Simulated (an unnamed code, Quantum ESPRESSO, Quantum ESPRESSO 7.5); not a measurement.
## Rh(100), 5 layers, one monolayer of S on top sites: vacuum level and surface dipole

How much energy does it take to lift an electron out of Rh(100), 5 layers, one monolayer of S on top sites, and how far do the settings matter?

Calculated with Quantum ESPRESSO 7.5; plane-wave DFT, PBE, GBRV ultrasoft pseudopotentials (geometry and cross-check by the unnamed code with PAW datasets; geometry under PBE).

**1. The starting structure**

The cell holds 6 atoms: 5 Rh and 1 S. Cell: a = 2.687 Å, b = 2.687 Å, c = 26.600 Å, α = 90.0°, β = 90.0°, γ = 90.0°. It derives from Rh. Vacuum lies along c.

This run has no spin polarisation although its electron count is odd. A spin-polarised state was not tried and may lie lower.

**2. Relaxation with the unnamed code**

The geometry comes first, from a plane-wave PAW code, so that the later runs on this slab share one structure.

input.yaml

```yaml
crystal:
  lattice:
    - [2.6870057685, 0.0, 0.0]
    - [0.0, 2.6870057685, 0.0]
    - [0.0, 0.0, 26.6]
  atoms:
    - { symbol: Rh, position: [0.0, 0.0, 0.3120300752] }
    - { symbol: Rh, position: [0.5, 0.5, 0.3834586466] }
    - { symbol: Rh, position: [0.0, 0.0, 0.454887218] }
    - { symbol: Rh, position: [0.5, 0.5, 0.5263157895] }
    - { symbol: Rh, position: [0.0, 0.0, 0.5977443609] }
    - { symbol: S, position: [0.0, 0.0, 0.6906015038] }
kpoints:
  mp_grid: { grid: [10, 10, 1] }
hamiltonian:
  xc: pbe
scf:
  occupations: { method: fermi_dirac, width: 0.1 }
  convergence: { dr2_threshold: 1.0e-08 }
efield:
  axis: 3
  dipole_correction: true
  ramp_position: 0.97
  ramp_width: 0.04
relax:
  f_tol: 0.01
  constraints: [{ sites: [0, 1, 2] }]
output:
  write_potential: true
  write_density: true
  volumetric_format: npy
```

Command:

```bash
$ dft run input.yaml --threads 4 --pin off --max-ram 8192MiB --backend cpu --events-out ev --progress --plain --runs-dir out
```

Numbers of over 12 decimals in the logs are rounded to 6 here.

The program printed:

```text
Engine: dft, aarch64-unknown-linux-gnu
Pseudopotentials: kind: paw
Pseudopotential: Rh, paw, valence charge 17, recommended cutoff 420 eV (normal), Rh.paw
Pseudopotential: S, paw, valence charge 6, recommended cutoff 420 eV (normal), S.paw
Functional definition: PBE
  parameter kappa = 0.804
  parameter beta = 0.066725
  exchange = pbe_x(kappa = kappa, mu = beta*pi^2/3)
  correlation = pbe_c(beta = beta)
Crystal: 6 atoms, lattice volume = 192.052 Å³
Basis set: ecut = 420 eV, 3797 PW (Γ), exchange–correlation on 36×36×360 points (8 copies of the dense FFT grid, shifted against one another)
Bands: 55, of which v1, the nominal top of the filled ones, is band 46 counted from 1 (45 counted from 0)
Symmetry: 8 space group operations
Space group: P4mm (ITA 99), of the structure as read, at distance tolerance 5.8e-5 Å
k-points: 21 of 100
Non-local potential: Rh, projectors of the file, l = 0: 3, l = 1: 2, l = 2: 2, l = 3: 1
Non-local potential: S, projectors of the file, l = 0: 2, l = 1: 2, l = 2: 2
PAW form: soft (Blöchl's): semilocal exchange-correlation on the pseudo side does not see the compensation charge
PAW one-centre angular grid: Rh, 590 points (default); XC on 64 Gauss nodes
PAW one-centre angular grid: S, 110 points (default); XC on 64 Gauss nodes
Initial density: superposition of atomic densities (neutral atoms: chi_scale 0, normalization atom), corrected by the library's trained network
Initial wavefunctions: pseudopotential atomic-orbital guess
Functional: x = pbe(κ = 0.804, μ = 0.219515), c = pbe(β = 0.066725)
SCF iter   1: F=—  HF=-32915.121257 eV  |F-HF|=—  |Δ(HF+E_count)|=         —  Δρ=2.18e-2  dr2=2.35e1  ethr=1.77e-3  p=0.010 e·Å  D=9.89e-3 V/Å  ΔV_dip=-0.26 eV  dr2_dipole=1.25e1  V_vac-E_F(+/−)=4.68/4.94 eV  ⟨swp⟩=8.8  Hψ=5244  notcnv=0  defer=4
efield: sawtooth ramp at fractional position 0.9700 (set: `efield.ramp_position`, or a place that a band, a saddle search or an elastic batch's reference lends), width 0.0400; the density the first Hamiltonian is built on has a dipole p = 0.010 e·Å; the dipole correction subtracts the counter field D = 9.89e-3 V/Å, which shifts the + side's vacuum level by -0.26 eV against the − side's; the planar-averaged density in the ramp window peaks in size at 8.4e-6 e/Å³
preconditioner: auto → LDOS  [metal: Δε(μ)=0.042 eV  Ē_g=5.797 eV  σ=0.100 eV  W_gap=0.10  n_scr=40 (ndim 8)  ℏωp=19.1 eV  f_vac=0.503  D(μ)=8.18/eV (n_scr^D=74)  β→1.0]
SCF iter   2: F=—  HF=-32914.934197 eV  |F-HF|=—  |Δ(HF+E_count)|=   1.87e-1  Δρ=5.10e-3  dr2=3.79e-1  ethr=1.77e-3  p=-0.016 e·Å  D=-1.50e-2 V/Å  ΔV_dip=0.40 eV  dr2_dipole=1.62e-1  V_vac-E_F(+/−)=5.44/5.04 eV  ⟨swp⟩=2.4  Hψ=1421  notcnv=0  defer=7
SCF iter   3: F=—  HF=-32914.930708 eV  |F-HF|=—  |Δ(HF+E_count)|=   3.49e-3  Δρ=2.27e-3  dr2=2.54e-2  ethr=4.17e-4  p=-0.006 e·Å  D=-5.38e-3 V/Å  ΔV_dip=0.14 eV  dr2_dipole=8.62e-3  V_vac-E_F(+/−)=5.17/5.02 eV  ⟨swp⟩=2.2  Hψ=1693  notcnv=0  defer=7
SCF iter   4: F=—  HF=-32914.928336 eV  |F-HF|=—  |Δ(HF+E_count)|=   2.37e-3  Δρ=4.20e-4  dr2=1.11e-3  ethr=2.80e-5  p=-0.008 e·Å  D=-7.16e-3 V/Å  ΔV_dip=0.19 eV  dr2_dipole=6.88e-5  V_vac-E_F(+/−)=5.24/5.05 eV  ⟨swp⟩=2.0  Hψ=1693  notcnv=0  defer=7
SCF iter   5: F=—  HF=-32914.928554 eV  |F-HF|=—  |Δ(HF+E_count)|=   2.18e-4  Δρ=1.64e-4  dr2=1.89e-4  ethr=1.22e-6  p=-0.007 e·Å  D=-6.56e-3 V/Å  ΔV_dip=0.17 eV  dr2_dipole=2.35e-5  V_vac-E_F(+/−)=5.24/5.06 eV  ⟨swp⟩=2.2  Hψ=1725  notcnv=0  defer=7
SCF iter   6: F=—  HF=-32914.928577 eV  |F-HF|=—  |Δ(HF+E_count)|=   2.33e-5  Δρ=5.16e-5  dr2=1.16e-5  ethr=2.08e-7  p=-0.007 e·Å  D=-6.34e-3 V/Å  ΔV_dip=0.17 eV  dr2_dipole=1.00e-6  V_vac-E_F(+/−)=5.24/5.07 eV  ⟨swp⟩=1.9  Hψ=1453  notcnv=0  defer=7
SCF iter   7: F=—  HF=-32914.928326 eV  |F-HF|=—  |Δ(HF+E_count)|=   2.51e-4  Δρ=1.44e-5  dr2=1.10e-6  ethr=1.27e-8  p=-0.007 e·Å  D=-6.19e-3 V/Å  ΔV_dip=0.16 eV  dr2_dipole=1.78e-7  V_vac-E_F(+/−)=5.24/5.07 eV  ⟨swp⟩=2.0  Hψ=1713  notcnv=0  defer=7
SCF iter   8: F=—  HF=-32914.928325 eV  |F-HF|=—  |Δ(HF+E_count)|=   1.37e-6  Δρ=5.82e-6  dr2=1.05e-7  ethr=1.21e-9  p=-0.007 e·Å  D=-6.14e-3 V/Å  ΔV_dip=0.16 eV  dr2_dipole=6.66e-9  V_vac-E_F(+/−)=5.24/5.07 eV  ⟨swp⟩=2.1  Hψ=1810  notcnv=0  defer=7
SCF iter   9: F=—  HF=-32914.928325 eV  |F-HF|=—  |Δ(HF+E_count)|=   8.08e-8  Δρ=2.29e-6  dr2=2.50e-8  ethr=1.10e-11  p=-0.007 e·Å  D=-6.13e-3 V/Å  ΔV_dip=0.16 eV  dr2_dipole=5.69e-9  V_vac-E_F(+/−)=5.24/5.07 eV  ⟨swp⟩=11.0  Hψ=9020  notcnv=0
SCF iter  10: F=-32914.928325 eV  HF=-32914.928325 eV  |F-HF|=1.55e-8  |Δ(HF+E_count)|=   5.80e-8  Δρ=7.29e-7  dr2=1.82e-9  ethr=1.10e-11  p=-0.006 e·Å  D=-6.12e-3 V/Å  ΔV_dip=0.16 eV  dr2_dipole=1.96e-11  V_vac-E_F(+/−)=5.24/5.07 eV  ⟨swp⟩=9.5  Hψ=7849  notcnv=0
SCF 1 converged in 10 iterations: F = -32914.928325 eV  dr2 = 1.82e-9
  greatest PAW one-centre occupation: 1.000 electrons in one spin orbital (limit 2), on the Rh atom at site 2 (counted from 0), in its partial waves of l = 0
relax step   1: F+E_penalty+E_count = -32914.92832473 eV  Δ(F+E_penalty+E_count) = +0.000e0 eV  max|allowed force component| = 1.301e0 eV/Å  Δτ_max = 0.0000 Å  (10 SCF iters, accepted)
Initial density: handed on by an earlier stage of this run
Initial wavefunctions: those handed on with the density
iter 1 solved again at ethr=1.07e-4 eV; its pass at ethr=3.10e-3 eV (dr2=9.73e-2 eV) is discarded
SCF iter   1: F=—  HF=-32915.128038 eV  |F-HF|=—  |Δ(HF+E_count)|=         —  Δρ=7.15e-3  dr2=1.43e-1  ethr=1.07e-4  p=-0.006 e·Å  D=-6.12e-3 V/Å  ΔV_dip=0.16 eV  dr2_dipole=3.58e-2  V_vac-E_F(+/−)=5.25/5.08 eV  ⟨swp⟩=2.0  Hψ=4489  notcnv=0  defer=7
efield: sawtooth ramp at fractional position 0.9700 (set: `efield.ramp_position`, or a place that a band, a saddle search or an elastic batch's reference lends), width 0.0400; the density the first Hamiltonian is built on has a dipole p = -0.006 e·Å; the dipole correction subtracts the counter field D = -6.12e-3 V/Å, which shifts the + side's vacuum level by +0.16 eV against the − side's; the planar-averaged density in the ramp window peaks in size at 1.0e-6 e/Å³
eigensolver tolerance schedule calibrated: the retry pair's looser diagonalisation under-reported the residual by θ = 0.32 (0.22/decade); ethr = c·dr2/N_el runs at the constant in force after the calibration composes with the one it found (an armed cap, an earlier calibration), c = 2.1e-2
preconditioner: auto → LDOS  [metal: Δε(μ)=0.008 eV  Ē_g=5.903 eV  σ=0.100 eV  W_gap=0.02  n_scr=40 (ndim 8)  ℏωp=19.1 eV  f_vac=0.506  D(μ)=8.39/eV (n_scr^D=74)  β→1.0]
[...]
SCF iter   4: F=—  HF=-32915.140245 eV  |F-HF|=—  |Δ(HF+E_count)|=   8.18e-4  Δρ=3.17e-4  dr2=3.65e-4  ethr=4.05e-6  p=-0.001 e·Å  D=-8.80e-4 V/Å  ΔV_dip=0.02 eV  dr2_dipole=6.70e-5  V_vac-E_F(+/−)=5.10/5.08 eV  ⟨swp⟩=2.5  Hψ=1789  notcnv=0  defer=8
SCF iter   5: F=—  HF=-32915.140200 eV  |F-HF|=—  |Δ(HF+E_count)|=   4.51e-5  Δρ=7.36e-5  dr2=2.12e-5  ethr=4.02e-7  p=-0.001 e·Å  D=-7.13e-4 V/Å  ΔV_dip=0.02 eV  dr2_dipole=1.97e-6  V_vac-E_F(+/−)=5.10/5.08 eV  ⟨swp⟩=2.1  Hψ=1796  notcnv=0  defer=8
SCF iter   6: F=—  HF=-32915.139874 eV  |F-HF|=—  |Δ(HF+E_count)|=   3.26e-4  Δρ=2.29e-5  dr2=1.65e-6  ethr=2.33e-8  p=-0.001 e·Å  D=-6.80e-4 V/Å  ΔV_dip=0.02 eV  dr2_dipole=1.58e-7  V_vac-E_F(+/−)=5.10/5.08 eV  ⟨swp⟩=2.2  Hψ=1953  notcnv=0  defer=8
SCF iter   7: F=—  HF=-32915.139871 eV  |F-HF|=—  |Δ(HF+E_count)|=   3.07e-6  Δρ=8.36e-6  dr2=3.63e-7  ethr=1.81e-9  p=-0.001 e·Å  D=-6.56e-4 V/Å  ΔV_dip=0.02 eV  dr2_dipole=5.34e-8  V_vac-E_F(+/−)=5.10/5.08 eV  ⟨swp⟩=2.6  Hψ=1866  notcnv=0  defer=8
SCF iter   8: F=—  HF=-32915.139871 eV  |F-HF|=—  |Δ(HF+E_count)|=   1.65e-7  Δρ=2.39e-6  dr2=3.78e-8  ethr=3.99e-10  p=-0.001 e·Å  D=-6.46e-4 V/Å  ΔV_dip=0.02 eV  dr2_dipole=4.05e-9  V_vac-E_F(+/−)=5.10/5.08 eV  ⟨swp⟩=1.2  Hψ=1173  notcnv=0  defer=8
SCF iter   9: F=-32915.139871 eV  HF=-32915.139871 eV  |F-HF|=7.93e-9  |Δ(HF+E_count)|=   2.73e-8  Δρ=9.77e-7  dr2=4.63e-9  ethr=1.10e-11  p=-0.001 e·Å  D=-6.44e-4 V/Å  ΔV_dip=0.02 eV  dr2_dipole=2.88e-10  V_vac-E_F(+/−)=5.10/5.08 eV  ⟨swp⟩=9.9  Hψ=8055  notcnv=0
SCF 3 converged in 9 iterations: F = -32915.139871 eV  dr2 = 4.63e-9
relax step   3: F+E_penalty+E_count = -32915.13987118 eV  Δ(F+E_penalty+E_count) = -1.899e-2 eV  max|allowed force component| = 2.730e-1 eV/Å  Δτ_max = 0.0937 Å  (9 SCF iters, accepted)
[...]
relax step   4: F+E_penalty+E_count = -32915.14389212 eV  Δ(F+E_penalty+E_count) = -4.021e-3 eV  max|allowed force component| = 1.781e-2 eV/Å  Δτ_max = 0.0428 Å  (8 SCF iters, accepted)
SCF iter   1: F=—  HF=-32915.144234 eV  |F-HF|=—  |Δ(HF+E_count)|=         —  Δρ=3.49e-4  dr2=1.90e-4  ethr=1.12e-6  p=-0.001 e·Å  D=-9.41e-4 V/Å  ΔV_dip=0.03 eV  dr2_dipole=4.24e-5  V_vac-E_F(+/−)=5.11/5.08 eV  ⟨swp⟩=3.1  Hψ=2548  notcnv=0  defer=8
efield: sawtooth ramp at fractional position 0.9700 (set: `efield.ramp_position`, or a place that a band, a saddle search or an elastic batch's reference lends), width 0.0400; the density the first Hamiltonian is built on has a dipole p = -0.001 e·Å; the dipole correction subtracts the counter field D = -9.41e-4 V/Å, which shifts the + side's vacuum level by +0.03 eV against the − side's; the planar-averaged density in the ramp window peaks in size at 3.7e-6 e/Å³
preconditioner: auto → LDOS  [metal: Δε(μ)=0.005 eV  Ē_g=5.926 eV  σ=0.100 eV  W_gap=0.01  n_scr=40 (ndim 8)  ℏωp=19.1 eV  f_vac=0.509  D(μ)=8.44/eV (n_scr^D=74)  β→1.0]
SCF iter   2: F=—  HF=-32915.144230 eV  |F-HF|=—  |Δ(HF+E_count)|=   4.22e-6  Δρ=9.41e-5  dr2=2.17e-5  ethr=2.08e-7  p=-0.001 e·Å  D=-9.24e-4 V/Å  ΔV_dip=0.02 eV  dr2_dipole=2.59e-6  V_vac-E_F(+/−)=5.11/5.08 eV  ⟨swp⟩=2.1  Hψ=1903  notcnv=0  defer=8
SCF iter   3: F=—  HF=-32915.143937 eV  |F-HF|=—  |Δ(HF+E_count)|=   2.92e-4  Δρ=7.28e-5  dr2=9.49e-6  ethr=2.39e-8  p=-0.001 e·Å  D=-9.16e-4 V/Å  ΔV_dip=0.02 eV  dr2_dipole=2.02e-7  V_vac-E_F(+/−)=5.11/5.08 eV  ⟨swp⟩=2.5  Hψ=2022  notcnv=0  defer=8
SCF iter   4: F=—  HF=-32915.143936 eV  |F-HF|=—  |Δ(HF+E_count)|=   1.87e-6  Δρ=9.79e-6  dr2=5.58e-7  ethr=1.04e-8  p=-0.001 e·Å  D=-9.15e-4 V/Å  ΔV_dip=0.02 eV  dr2_dipole=3.18e-9  V_vac-E_F(+/−)=5.11/5.08 eV  ⟨swp⟩=2.9  Hψ=2262  notcnv=0  defer=8
SCF iter   5: F=—  HF=-32915.143936 eV  |F-HF|=—  |Δ(HF+E_count)|=   1.98e-8  Δρ=2.85e-6  dr2=4.32e-8  ethr=6.13e-10  p=-0.001 e·Å  D=-9.23e-4 V/Å  ΔV_dip=0.02 eV  dr2_dipole=3.37e-9  V_vac-E_F(+/−)=5.11/5.08 eV  ⟨swp⟩=2.5  Hψ=1913  notcnv=0  defer=8
SCF iter   6: F=-32915.143936 eV  HF=-32915.143936 eV  |F-HF|=3.61e-9  |Δ(HF+E_count)|=   4.13e-8  Δρ=1.00e-6  dr2=5.24e-9  ethr=1.10e-11  p=-0.001 e·Å  D=-9.24e-4 V/Å  ΔV_dip=0.02 eV  dr2_dipole=2.16e-10  V_vac-E_F(+/−)=5.11/5.08 eV  ⟨swp⟩=9.9  Hψ=8190  notcnv=0
SCF 5 converged in 6 iterations: F = -32915.143936 eV  dr2 = 5.24e-9
relax step   5: F+E_penalty+E_count = -32915.14393563 eV  Δ(F+E_penalty+E_count) = -4.351e-5 eV  max|allowed force component| = 2.566e-3 eV/Å  Δτ_max = 0.0055 Å  (6 SCF iters, accepted)
NSCF: frozen V_eff on 21 k-points
the band table was solved once a step of the walk had ended and its energy, with any forces and stress, was formed, with the checks that follow a solve (5504 applications of the Hamiltonian). They found nothing against the state; the energy, forces and stress were not computed again (output.eigenvalues in the input reference)
WARN: The output density's exchange-correlation potential varies sharply where the density is thin. Do not read a vacuum level from v_tot or v_xc, or from such a field of the output density. On a cell that repeats whose density bears no net charge and no dipole along the vacuum's axis use v_es (v_loc + v_h of the components); under efield.dipole_correction with no amplitude use v_es + v_field, which holds any externa [...]
SCF converged after 6 iterations
Free energy (F): -32915.143936 eV
Harris-Foulkes:  -32915.143936 eV  (|F-HF|=3.61e-9)
Internal energy: -32914.869245 eV  (E = F + TS)
E sigma→0 (E₀):  -32915.006590 eV
Entropy (-TS):   -0.274691 eV (-45.782 meV/atom)
Fermi energy:    5.883826 eV
Dipole field:    D = -0.000945 V/Å  (p = -0.001003 e·Å, saw-weighted, corrected)
Work function:   Φ+ = 5.1070 eV   Φ− = 5.0819 eV
Levels:          The Fermi level and band energies are counted from a zero that moves with the ramp; work functions are not
--- Per-component energies (eV) ---
  E_band       = -1811.874593
  E_kinetic    = 2968.225296
  E_local      = -176479.313815  (includes V_loc(G=0)·N_el)
  E_nonlocal   = 1805.054459
  E_hartree    = 86365.867321
  E_xc         = -1203.013690
  E_vxc        = -1475.387205  (∫ρ·V_xc dr)
  E_paw        = -18535.820972  (= ΣΔE_a)
  E_vpaw       = -1362.137516  (= ΣTr[D̂ρ^β])
  E_aug_tail   = 0.004279  (compensation charges beyond the density's cutoff)
  E_efield     = 0.000000  (sawtooth field / dipole correction)
  E_vefield    = -0.043793  (∫n·V_field dr)
  E_ewald      = 72164.127876
  E_smearing   = -0.274691  (= −TS)
  E_closure    = 0.000000  (closes the sum)
  Σ components = -32915.143936   (vs F -32915.143936, Δ=0.00e0)
--- Forces (eV/Å), atoms counted from 1 ---
  atom   1  Rh     0.00000000     0.00000000     0.27131485
  atom   2  Rh     0.00000000     0.00000000    -0.50769110
  atom   3  Rh     0.00000000     0.00000000     0.23497047
  atom   4  Rh    -0.00000000     0.00000000     0.00028380
  atom   5  Rh    -0.00000000     0.00000000     0.00256579
  atom   6  S     -0.00000000     0.00000000    -0.00144702
  max |Σ_I F_I| component: 3.21e-6 eV/Å
--- Band table (eV; the first three rows and the last of 21) ---
  k-point 0: bands = [... 42 lower, 5.5077, 5.7545, 5.7545, 5.9424, 6.1804, 6.3351, 6.5005, 6.5955, ... 5 higher]
  k-point 1: bands = [... 42 lower, 5.3527, 5.3980, 5.5703, 5.7829, 6.0456, 6.1599, 6.3594, 6.6830, ... 5 higher]
  k-point 2: bands = [... 42 lower, 5.0402, 5.0681, 5.3339, 5.3747, 5.7623, 5.9529, 6.4183, 6.4206, ... 5 higher]
  k-point 20: bands = [... 42 lower, 6.1486, 6.9078, 6.9216, 7.0215, 7.2526, 7.4347, 8.0583, 10.1612, ... 5 higher]
--- Relaxed structure (5 steps of the walk, 5 accepted, 0 SCFs on fresh bases) ---
  F+E_penalty+E_count = -32915.14393563 eV   max|allowed force component| = 2.566e-3 eV/Å
  atoms:
    - { symbol: Rh, position: [0.0, 0.0, 0.312030] }
    - { symbol: Rh, position: [0.5, 0.5, 0.3834586466] }
    - { symbol: Rh, position: [0.0, 0.0, 0.454887218] }
    - { symbol: Rh, position: [0.5, 0.5, 0.527837] }
    - { symbol: Rh, position: [0, 0.0, 0.600799] }
    - { symbol: S, position: [0, 0.0, 0.683995] }
```

Run time: 26 s. Hardware: 4 threads of Arm Neoverse V2, shared host; peak memory 0.57 GiB; 98 s of CPU time.

Relaxation path:

```
step  energy less that of the first step (eV)  largest force component (eV/Å)
   1                                   0.0000                          1.3012
   2                                  -0.1926                          0.6320
   3                                  -0.2115                          0.2730
   4                                  -0.2156                          0.0178
   5                                  -0.2156                          0.0026
```

Forces are held to the 8 operations that the run works with; a distortion that breaks them can't arise in this run.

The atoms that moved most (Å):

```
atom     dx     dy      dz  length
  S6  0.000  0.000  -0.176   0.176
 Rh5  0.000  0.000   0.081   0.081
 Rh4  0.000  0.000   0.040   0.040
```

The relaxation lowers the energy by 36 meV an atom. Held were the atoms numbered 1, 2 and 3; the forces quoted are those on the free ones.

Read from the output:

```
free energy                     : -32915.1439 eV
energy at zero smearing         : -32915.0066 eV
smearing term TS                : 0.2747 eV
Fermi energy                    : 5.884 eV
symmetry operations             : 8
work function of the upper face : 5.107 eV
work function of the lower face : 5.082 eV
dipole along the normal         : -0.001003 e·Å
```

[end of part 1 of 6]

[Logs are printed without paths, hosts, clocks, repeated set-up lines and the standing remarks that a program may print on its own settings, such as how far it seeks lower states.]

[Hosts, paths, dates, database ids (printed as entryN), source tags and the programs' standing remarks are cut or masked in the printed files.]

[Maps of the electrostatic potential energy from the unnamed code leave out the sawtooth potential of an applied field or a dipole correction, so their vacuum need not be flat; planar profiles and work functions include it.]
